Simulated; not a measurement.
## ZrSeS monolayer, Janus: vibrational entropy S against temperature, fitted and tested on a withheld row

System: ZrSeS monolayer, Janus, 1 Zr, 1 S and 1 Se in the cell. Cell as run: a = 3.685, b = 3.685, c = 30.000 Å, angles 90.0, 90.0, 120.0°, 3 atoms. From the study “ZrSeS monolayer, Janus: from the cell to its phonons”.

Method: DFT PBEsol, scalar-relativistic, plane waves, PAW. Settings shared by all rows: cutoff 420 eV, 12×12×1 k-mesh, 6×6×1 q-mesh, fixed occupations. Values taken over the cell's volume include its vacuum. The program's warnings: phonon interpolation lacks quadrupole term. Without the field, the optical modes at Γ span 117 to 319 cm⁻¹. In a sheet or slab the interpolated bending branch near Γ is rough, since the rotational sum rule isn't imposed. The starting cell was built on a prototype and not taken from a measurement. These are harmonic frequencies at zero temperature: anharmonic shifts, linewidths and thermal expansion are left out.

Harmonic thermodynamic functions per atom, from the density of states. Interpolated from a 6×6×1 q mesh.

Results; the value marked ? is withheld:

| temperature (K) | vibrational entropy S (J/mol-atom/K) |
| --- | --- |
| 0 | 0.00 |
| 100 | 11.75 |
| 200 | 24.50 |
| 300 | 33.56 |
| 400 | 40.34 |
| 500 | ? |
| 600 | 50.17 |
| 700 | 53.95 |
| 800 | 57.24 |
| 900 | 60.15 |
| 1000 | 62.75 |

**Question.** Choose a law, fit it, and give the withheld vibrational entropy S (temperature = 500 K).

**Law.** At high temperature the harmonic entropy is S = 3R [ln(T/θ₀) + 1] + b/T², with kθ₀ the geometric mean of ħω, so S − 3R ln T is a straight line in 1/T² (3R = 24.943 J/(mol K), T in K). Only rows from 300 K up are used. In symbols, S − 3R ln T = c0 + c1 (10⁴/T²), with vibrational entropy S in J/mol-atom/K.

**Fit.** Least squares on 7 rows: the means are 0.0371096 for 10⁴/T² and -109.32 for S − 3R ln T; the sums about the means are Sxx = 0.00829651 and Sxy = 0.0685376. So c1 = Sxy/Sxx = 8.261 and c0 = -109.32 − c1 × 0.0371096 = -109.627.

| temperature (K) | 10⁴/T² | S − 3R ln T | computed | fit | computed − fit |
| --- | --- | --- | --- | --- | --- |
| 300 | 0.11111 | -108.7117 | 33.56 | 33.563 | -0.003 |
| 400 | 0.0625 | -109.1075 | 40.34 | 40.337 | 0.003 |
| 600 | 0.027778 | -109.3912 | 50.17 | 50.164 | 0.006 |
| 700 | 0.020408 | -109.4562 | 53.95 | 53.948 | 0.002 |
| 800 | 0.015625 | -109.4969 | 57.24 | 57.239 | 0.001 |
| 900 | 0.012346 | -109.5249 | 60.15 | 60.150 | 0.000 |
| 1000 | 0.01 | -109.5529 | 62.75 | 62.759 | -0.009 |

The intercept is 3R (1 − ln θ₀), so θ₀ = exp(1 − c0/3R) = 220 K, or 153 cm⁻¹.

**Prediction.** At temperature = 500 K, 10⁴/T² = 0.04, the fit gives S − 3R ln T = -109.2966, so the law predicts 45.717 J/mol-atom/K. The computed value is 45.72 J/mol-atom/K, within one unit of its last digit of the prediction. The row lies between fitted rows, so this is an interpolation.

Run time: 8.5 min on 8 threads of Arm Neoverse V2, shared host (DFPT phonons, PBEsol, ZrSeS, 3 atoms, k-mesh 12×12×1, cutoff 420 eV, q-mesh 6×6×1).

[Hosts, paths, dates, database ids (printed as entryN), source tags and the programs' standing remarks are cut or masked in the printed files.]
